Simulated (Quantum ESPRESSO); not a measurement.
# Wannier-interpolated electron–phonon scattering in V (Im-3m), part 2 of 4

How strongly do phonons scatter the electrons of V (Im-3m), and how dense must the meshes be?

Quantum ESPRESSO 7.5; DFT LDA, scalar-relativistic, plane waves, PseudoDojo 0.4.1 norm-conserving pseudopotentials.

So far. Step 2 (Relaxation): The volume ends at 12.51 Å³ an atom, -9.9 % from the start. Step 3 (Ground state): The Fermi level lies at 17.83 eV and the pressure is -0.018 GPa.

## (4) Phonons on the coarse mesh

ph.x gives the dynamical matrices and the changes of the potential on a coarse q mesh, which EPW interpolates.

The input, ph.in:

```
phonons
&INPUTPH
  prefix       = 'x'
  outdir       = './tmp'
  tr2_ph       = 1.0d-14
  fildyn       = 'x.dyn'
  fildvscf     = 'dvscf'
  ldisp        = .true.
  nq1          = 6
  nq2          = 6
  nq3          = 6
  alpha_mix(1) = 0.5
  amass(1)     = 50.9415
/
```

Command:

```console
OMP_NUM_THREADS=1 mpirun -n 16 ph.x -nk 16 -in ph.in > ph.out
```

The program printed:

```text
[banner, memory and clock lines left out]
Program PHONON v.7.5

     ./tmp/x.save/

     IMPORTANT: XC functional enforced from input :
     Exchange-correlation= PW
                           (   1   4   0   0   0   0   0)
     Any further DFT definition will be discarded
     Please, verify this is what you really want

     G-vector sticks info

     Reading collected, re-writing distributed wavefunctions in ./tmp/

     Dynamical matrices for ( 6, 6, 6)  uniform grid of q-points
     (  16 q-points):
       N         xq(1)         xq(2)         xq(3)
       1   0.000000000   0.000000000   0.000000000
       2   0.144337567   0.144337567   0.000000000
       3   0.288675135   0.288675135   0.000000000
       4  -0.433012702  -0.433012702   0.000000000
       5   0.288675135   0.144337567   0.144337567
       6   0.433012702   0.288675135   0.144337567
       7   0.577350269   0.288675135   0.288675135
       8   0.288675135   0.288675135   0.288675135
       9   0.433012702   0.433012702   0.288675135
      10   0.000000000   0.000000000   0.288675135
      11  -0.000000000  -0.144337567   0.433012702
      12  -0.866025404  -0.288675135  -0.288675135
      13  -0.721687836  -0.144337567  -0.288675135
      14  -0.000000000  -0.000000000   0.577350269
      15  -0.866025404  -0.144337567  -0.144337567
      16  -0.866025404  -0.866025404  -0.866025404

     Number and degeneracy of irreps per q-point
       N         xq(1)         xq(2)         xq(3)   N irreps
       1   0.000000000   0.000000000   0.000000000       1
        3
       2   0.144337567   0.144337567   0.000000000       3
     No degeneracy
       3   0.288675135   0.288675135   0.000000000       3
     No degeneracy
       4  -0.433012702  -0.433012702   0.000000000       3
     No degeneracy
       5   0.288675135   0.144337567   0.144337567       3
     No degeneracy
       6   0.433012702   0.288675135   0.144337567       3
     No degeneracy
       7   0.577350269   0.288675135   0.288675135       2
        1   2
       8   0.288675135   0.288675135   0.288675135       2
        1   2
       9   0.433012702   0.433012702   0.288675135       3
     No degeneracy
      10   0.000000000   0.000000000   0.288675135       2
        1   2
      11  -0.000000000  -0.144337567   0.433012702       3
     No degeneracy
      12  -0.866025404  -0.288675135  -0.288675135       3
     No degeneracy
      13  -0.721687836  -0.144337567  -0.288675135       3
     No degeneracy
      14  -0.000000000  -0.000000000   0.577350269       2
        1   2
      15  -0.866025404  -0.144337567  -0.144337567       3
     No degeneracy
      16  -0.866025404  -0.866025404  -0.866025404       1
        3

     Saving dvscf to file. Distribute only q points, not irreducible representations.

     Calculation of q =    0.0000000   0.0000000   0.0000000

     phonons

     bravais-lattice index     =            0
     lattice parameter (alat)  =       4.7869  a.u.
     unit-cell volume          =      84.4411 (a.u.)^3
     number of atoms/cell      =            1
     number of atomic types    =            1
     kinetic-energy cut-off    =      84.0000  Ry
     charge density cut-off    =     336.0000  Ry
     convergence threshold     =      1.0E-14
     beta                      =       0.5000
     number of iterations used =            4
     Exchange-correlation= PW
                           (   1   4   0   0   0   0   0)

     celldm(1)=    4.78695  celldm(2)=    0.00000  celldm(3)=    0.00000
     celldm(4)=    0.00000  celldm(5)=    0.00000  celldm(6)=    0.00000

     crystal axes: (cart. coord. in units of alat)
               a(1) = ( -0.5774  0.5774  0.5774 )
               a(2) = (  0.5774 -0.5774  0.5774 )
               a(3) = (  0.5774  0.5774 -0.5774 )

     reciprocal axes: (cart. coord. in units 2 pi/alat)
               b(1) = (  0.0000  0.8660  0.8660 )
               b(2) = (  0.8660  0.0000  0.8660 )
               b(3) = (  0.8660  0.8660  0.0000 )

     Atoms inside the unit cell:

     Cartesian axes

     site n.  atom      mass           positions (alat units)
        1  V      50.9415   tau(    1) = (    0.00000    0.00000    0.00000  )

     Computing dynamical matrix for
                    q = (   0.0000000   0.0000000   0.0000000 )

     49 Sym.Ops. (with q -> -q+G )

     G cutoff =  195.0278  (   8781 G-vectors)     FFT grid: ( 27, 27, 27)

     number of k points=    72  Marzari-Vanderbilt smearing, width (Ry)=  0.0200

     PseudoPot. # 1 for V  read from file:
     ./pseudo/V.upf
     Pseudo is Norm-conserving + core correction, Zval = 13.0
     Using radial grid of 1518 points,  6 beta functions with:
                l(1) =   0
                l(2) =   0
                l(3) =   1
                l(4) =   1
                l(5) =   2
                l(6) =   2

     Mode symmetry, O_h (m-3m)  point group:

     Atomic displacements:
     There are    1 irreducible representations

     Representation     1      3 modes -  To be done

     Alpha used in Ewald sum =   2.8000

     Representation #   1 modes #   1   2   3

     Self-consistent Calculation

     Pert. #  1: Fermi energy shift (Ry) =     4.3082E-27     1.5673E-38
     Pert. #  2: Fermi energy shift (Ry) =     1.9387E-26     1.8808E-37
     Pert. #  3: Fermi energy shift (Ry) =    -8.3977E-27     7.8366E-39

      thresh= 1.000E-02 alpha_mix =  0.500 |ddv_scf|^2 =  1.493E-05

     Pert. #  1: Fermi energy shift (Ry) =    -2.1541E-27     2.2041E-39
     Pert. #  2: Fermi energy shift (Ry) =    -2.1541E-27     8.5713E-40
     Pert. #  3: Fermi energy shift (Ry) =     2.1962E-26    -2.4489E-39

      thresh= 3.864E-04 alpha_mix =  0.500 |ddv_scf|^2 =  2.850E-07

     Pert. #  1: Fermi energy shift (Ry) =     0.0000E+00     3.0612E-41
     Pert. #  2: Fermi energy shift (Ry) =     5.3853E-27     1.2245E-40
     Pert. #  3: Fermi energy shift (Ry) =    -2.7465E-26     1.0714E-40

      thresh= 5.338E-05 alpha_mix =  0.500 |ddv_scf|^2 =  1.423E-08

     Pert. #  1: Fermi energy shift (Ry) =    -5.3853E-27    -1.9898E-40
     Pert. #  2: Fermi energy shift (Ry) =    -3.2312E-27     9.1835E-41
     Pert. #  3: Fermi energy shift (Ry) =    -3.4331E-27    -1.0714E-40

      thresh= 1.193E-05 alpha_mix =  0.500 |ddv_scf|^2 =  8.015E-11

     Pert. #  1: Fermi energy shift (Ry) =    -4.3082E-27    -2.8699E-42
     Pert. #  2: Fermi energy shift (Ry) =     2.3695E-26    -1.9132E-42
     Pert. #  3: Fermi energy shift (Ry) =     1.2807E-26    -2.2421E-42

      thresh= 8.953E-07 alpha_mix =  0.500 |ddv_scf|^2 =  3.100E-13

     Pert. #  1: Fermi energy shift (Ry) =    -1.0771E-27     1.1958E-42
[...]
thresh= 4.546E-06 alpha_mix =  0.500 |ddv_scf|^2 =  2.750E-10

      thresh= 1.658E-06 alpha_mix =  0.500 |ddv_scf|^2 =  1.019E-09

      thresh= 3.192E-06 alpha_mix =  0.500 |ddv_scf|^2 =  3.952E-13

      thresh= 6.287E-08 alpha_mix =  0.500 |ddv_scf|^2 =  4.833E-13

[...]
End of self-consistent calculation

     Convergence has been achieved

     Representation #   2 mode #   2

     Self-consistent Calculation

[...]
End of self-consistent calculation

     Convergence has been achieved

     Representation #   3 mode #   3

     Self-consistent Calculation

[...]
thresh= 1.000E-08 alpha_mix =  0.500 |ddv_scf|^2 =  3.528E-17

     End of self-consistent calculation

     Convergence has been achieved

     Number of q in the star =   12
     List of q in the star:
[...]
6   0.144337567   0.144337567   0.866025404
          7  -0.144337567  -0.144337567   0.866025404
          8   0.144337567  -0.144337567  -0.866025404
          9   0.866025404   0.144337567   0.144337567
         10  -0.866025404  -0.144337567   0.144337567
         11  -0.144337567  -0.866025404   0.144337567
         12   0.144337567  -0.866025404   0.144337567

     Diagonalizing the dynamical matrix

     q = (   -0.866025404  -0.144337567  -0.144337567 )

 **************************************************************************
     freq (    1) =       6.653164 [THz] =     221.925664 [cm-1]
     freq (    2) =       7.325000 [THz] =     244.335688 [cm-1]
     freq (    3) =       7.840210 [THz] =     261.521251 [cm-1]
 **************************************************************************

     Mode symmetry, C_2v (mm2)  point group:

     freq (   1-   1) =        221.9  [cm-1]   --> A_1  D_1  S_1
     freq (   2-   2) =        244.3  [cm-1]   --> B_2  D_4  S_4
     freq (   3-   3) =        261.5  [cm-1]   --> B_1  D_3  S_3

     Calculation of q =   -0.8660254  -0.8660254  -0.8660254

     G-vector sticks info

     Title:
     phonons

     bravais-lattice index     =            0
     lattice parameter (alat)  =       4.7869  a.u.
     unit-cell volume          =      84.4411 (a.u.)^3
     number of atoms/cell      =            1
     number of atomic types    =            1
     number of electrons       =        13.00
     number of Kohn-Sham states=           11
     kinetic-energy cutoff     =      84.0000  Ry
     charge density cutoff     =     336.0000  Ry
     Exchange-correlation= PW
                           (   1   4   0   0   0   0   0)

     celldm(1)=   4.786946  celldm(2)=   0.000000  celldm(3)=   0.000000
     celldm(4)=   0.000000  celldm(5)=   0.000000  celldm(6)=   0.000000

     crystal axes: (cart. coord. in units of alat)
               a(1) = (  -0.577350   0.577350   0.577350 )
               a(2) = (   0.577350  -0.577350   0.577350 )
               a(3) = (   0.577350   0.577350  -0.577350 )

     reciprocal axes: (cart. coord. in units 2 pi/alat)
               b(1) = (  0.000000  0.866025  0.866025 )
               b(2) = (  0.866025  0.000000  0.866025 )
               b(3) = (  0.866025  0.866025  0.000000 )

     PseudoPot. # 1 for V  read from file:
     ./pseudo/V.upf
     Pseudo is Norm-conserving + core correction, Zval = 13.0
     Using radial grid of 1518 points,  6 beta functions with:
[...]
l(5) =   2
                l(6) =   2

     atomic species   valence    mass     pseudopotential
     V                13.00    50.94150     V ( 1.00)

     48 Sym. Ops., with inversion, found

   Cartesian axes

     site n.     atom                  positions (alat units)
         1        V      tau(   1) = (   0.0000000   0.0000000   0.0000000  )

     number of k points=   144  Marzari-Vanderbilt smearing, width (Ry)=  0.0200

     Number of k-points >= 100: set verbosity='high' to print them.

     Dense  grid:     8781 G-vectors     FFT dimensions: (  27,  27,  27)

     The potential is recalculated from file :
     ./tmp/_ph0/x.q_16/x.save/charge-density

     Starting wfcs are   10 atomic +    1 random wfcs

     Band Structure Calculation
     Davidson diagonalization with overlap

     ethr =  7.69E-11,  avg # of iterations = 11.8

     End of band structure calculation

     Number of k-points >= 100: set verbosity='high' to print the bands.

     the Fermi energy is    17.8300 ev

     Writing config to output data dir ./tmp/_ph0/x.q_16/x.save/ :
     XML data file

     phonons

     bravais-lattice index     =            0
     lattice parameter (alat)  =       4.7869  a.u.
     unit-cell volume          =      84.4411 (a.u.)^3
     number of atoms/cell      =            1
     number of atomic types    =            1
     kinetic-energy cut-off    =      84.0000  Ry
     charge density cut-off    =     336.0000  Ry
     convergence threshold     =      1.0E-14
     beta                      =       0.5000
     number of iterations used =            4
     Exchange-correlation= PW
                           (   1   4   0   0   0   0   0)

     celldm(1)=    4.78695  celldm(2)=    0.00000  celldm(3)=    0.00000
     celldm(4)=    0.00000  celldm(5)=    0.00000  celldm(6)=    0.00000

     crystal axes: (cart. coord. in units of alat)
               a(1) = ( -0.5774  0.5774  0.5774 )
               a(2) = (  0.5774 -0.5774  0.5774 )
               a(3) = (  0.5774  0.5774 -0.5774 )

     reciprocal axes: (cart. coord. in units 2 pi/alat)
               b(1) = (  0.0000  0.8660  0.8660 )
               b(2) = (  0.8660  0.0000  0.8660 )
               b(3) = (  0.8660  0.8660  0.0000 )

     Atoms inside the unit cell:

     Cartesian axes

     site n.  atom      mass           positions (alat units)
        1  V      50.9415   tau(    1) = (    0.00000    0.00000    0.00000  )

     Computing dynamical matrix for
                    q = (  -0.8660254  -0.8660254  -0.8660254 )

     49 Sym.Ops. (with q -> -q+G )

     G cutoff =  195.0278  (   8781 G-vectors)     FFT grid: ( 27, 27, 27)

     number of k points=   144  Marzari-Vanderbilt smearing, width (Ry)=  0.0200

     PseudoPot. # 1 for V  read from file:
     ./pseudo/V.upf
     Pseudo is Norm-conserving + core correction, Zval = 13.0
     Using radial grid of 1518 points,  6 beta functions with:
                l(1) =   0
                l(2) =   0
                l(3) =   1
                l(4) =   1
                l(5) =   2
                l(6) =   2

     Mode symmetry, O_h (m-3m)  point group:

     Atomic displacements:
     There are    1 irreducible representations

     Representation     1      3 modes -  To be done

     Message from routine init_vloc:
     Interpolation table for Vloc re-allocated

     Alpha used in Ewald sum =   2.8000

     Representation #   1 modes #   1   2   3

     Self-consistent Calculation

      thresh= 1.000E-02 alpha_mix =  0.500 |ddv_scf|^2 =  5.469E-05

      thresh= 7.395E-04 alpha_mix =  0.500 |ddv_scf|^2 =  3.183E-07

      thresh= 5.642E-05 alpha_mix =  0.500 |ddv_scf|^2 =  1.673E-08

      thresh= 1.294E-05 alpha_mix =  0.500 |ddv_scf|^2 =  2.655E-11

      thresh= 5.153E-07 alpha_mix =  0.500 |ddv_scf|^2 =  1.605E-12

      thresh= 1.267E-07 alpha_mix =  0.500 |ddv_scf|^2 =  6.432E-14

      thresh= 2.536E-08 alpha_mix =  0.500 |ddv_scf|^2 =  2.788E-16

     End of self-consistent calculation

     Convergence has been achieved

     Number of q in the star =    1
     List of q in the star:
          1  -0.866025404  -0.866025404  -0.866025404

     Diagonalizing the dynamical matrix

     q = (   -0.866025404  -0.866025404  -0.866025404 )

 **************************************************************************
     freq (    1) =       8.091514 [THz] =     269.903855 [cm-1]
     freq (    2) =       8.091514 [THz] =     269.903855 [cm-1]
     freq (    3) =       8.091514 [THz] =     269.903855 [cm-1]
 **************************************************************************

     Mode symmetry, O_h (m-3m)  point group:

     freq (   1-   3) =        269.9  [cm-1]   --> T_1u G_15  G_4-
```

The job ended after 15 min (16 MPI ranks of Arm Neoverse V2, shared host).

Numbers from this step:

```
lowest frequency off the zone centre                                            : 35.08 cm⁻¹
largest magnitude of the acoustic modes at the zone centre, before the sum rule : 2.960 cm⁻¹
```

Frequencies at the irreducible wavevectors:

| q1 | q2 | q3 | star | mode 1 (cm⁻¹) | mode 2 (cm⁻¹) | mode 3 (cm⁻¹) |
| --- | --- | --- | --- | --- | --- | --- |
| 0 | 0 | 0 | 1 | -3 | -3 | -3 |
| 0 | 0 | 0.1667 | 12 | 39.2 | 83.2 | 136.9 |
| 0 | 0 | 0.3333 | 12 | 152.9 | 163.3 | 187 |
| 0 | 0 | 0.5 | 6 | 192.6 | 210.4 | 228.8 |
| 0 | 0.1667 | 0.1667 | 24 | 57.7 | 130.5 | 207.6 |
| 0 | 0.1667 | 0.3333 | 48 | 158.4 | 176.7 | 231.6 |
| 0 | 0.3333 | 0.3333 | 8 | 144.9 | 189.8 | 189.8 |
| 0.1667 | 0.1667 | 0.1667 | 8 | 140.8 | 140.8 | 234.8 |
| 0.1667 | 0.1667 | 0.3333 | 12 | 180.5 | 202.6 | 204 |
| 0.1667 | 0.1667 | -0.1667 | 6 | 35.1 | 35.1 | 213.3 |
| 0.1667 | 0.3333 | -0.3333 | 24 | 144.5 | 158.7 | 241.2 |
| 0.1667 | 0.5 | 0.5 | 12 | 164.5 | 208.3 | 234.7 |
| 0.1667 | 0.5 | -0.3333 | 24 | 176.3 | 204.6 | 226.2 |
| 0.3333 | 0.3333 | -0.3333 | 6 | 218.1 | 218.1 | 227.8 |
| 0.3333 | 0.5 | 0.5 | 12 | 221.9 | 244.3 | 261.5 |
| 0.5 | 0.5 | 0.5 | 1 | 269.9 | 269.9 | 269.9 |

The lowest mode off the zone centre lies at 35.1 cm⁻¹ and the highest of all solved modes at 270 cm⁻¹, so the solved wavevectors are stable. The acoustic modes at the centre lie within 3.0 cm⁻¹ of zero before the sum rule is imposed.

## (5) Bands for the check

Bands on a path serve later as the test of the Wannier interpolation; inside the frozen window, points that lie on the coarse mesh match by construction, and those between them test it.

The input, bands.in:

```
&CONTROL
  calculation = 'bands'
  prefix      = 'x'
  outdir      = './tmp'
  pseudo_dir  = './pseudo'
  verbosity   = 'high'
/
&SYSTEM
  ibrav       = 0
  nat         = 1
  ntyp        = 1
  ecutwfc     = 84.0
  occupations = 'smearing'
  smearing    = 'mv'
  degauss     = 0.02
  nbnd        = 29
/
&ELECTRONS
  conv_thr = 1.0d-10
/
ATOMIC_SPECIES
 V      50.9415  V.upf
CELL_PARAMETERS angstrom
    -1.462510600    1.462510600    1.462510600
     1.462510600   -1.462510600    1.462510600
     1.462510600    1.462510600   -1.462510600
ATOMIC_POSITIONS crystal
 V      0.000000000   0.000000000   0.000000000
K_POINTS crystal
78
 0.00000000 0.00000000 0.00000000 0.01282051
 0.02631579 -0.02631579 0.02631579 0.01282051
 0.05263158 -0.05263158 0.05263158 0.01282051
 0.07894737 -0.07894737 0.07894737 0.01282051
[the list of k-points goes on]
```

Command:

```console
OMP_NUM_THREADS=1 mpirun -n 16 pw.x -nk 16 -in bands.in > bands.out
```

The program printed:

```text
[banner, memory and clock lines left out]
[...]
number of Kohn-Sham states=           29
```

Wall time 2.2 s (16 MPI ranks).

## (6) States on the coarse mesh

Wannier functions need the states on a full uniform k mesh, and the couplings need it to be a multiple of the q mesh.

The input, nscf.in:

```
&CONTROL
  calculation = 'nscf'
  prefix      = 'x'
  outdir      = './tmp'
  pseudo_dir  = './pseudo'
  verbosity   = 'high'
/
&SYSTEM
  ibrav       = 0
  nat         = 1
  ntyp        = 1
  ecutwfc     = 84.0
  occupations = 'smearing'
  smearing    = 'mv'
  degauss     = 0.02
  nbnd        = 29
/
&ELECTRONS
  conv_thr = 1.0d-11
/
ATOMIC_SPECIES
 V      50.9415  V.upf
CELL_PARAMETERS angstrom
    -1.462510600    1.462510600    1.462510600
     1.462510600   -1.462510600    1.462510600
     1.462510600    1.462510600   -1.462510600
ATOMIC_POSITIONS crystal
 V      0.000000000   0.000000000   0.000000000
K_POINTS crystal
1728
 0.00000000 0.00000000 0.00000000 0.00057870
 0.00000000 0.00000000 0.08333333 0.00057870
 0.00000000 0.00000000 0.16666667 0.00057870
 0.00000000 0.00000000 0.25000000 0.00057870
[the list of k-points goes on]
```

Command:

```console
OMP_NUM_THREADS=1 mpirun -n 16 pw.x -nk 16 -in nscf.in > nscf.out
```

The program printed:

```text
[banner, memory and clock lines left out]
[...]
number of Kohn-Sham states=           29
     the Fermi energy is    17.8300 ev
```

Elapsed: 37 s, on 16 MPI ranks.

(Continued in part 3 of 4.)

[The logs of pw.x and epw.x are selected lines.]

[Logs are printed without paths, hosts, clocks, repeated set-up lines and the standing remarks that a program may print on its own settings, such as how far it seeks lower states.]

[Hosts, paths, dates, database ids (printed as entryN), source tags and the programs' standing remarks are cut or masked in the printed files.]
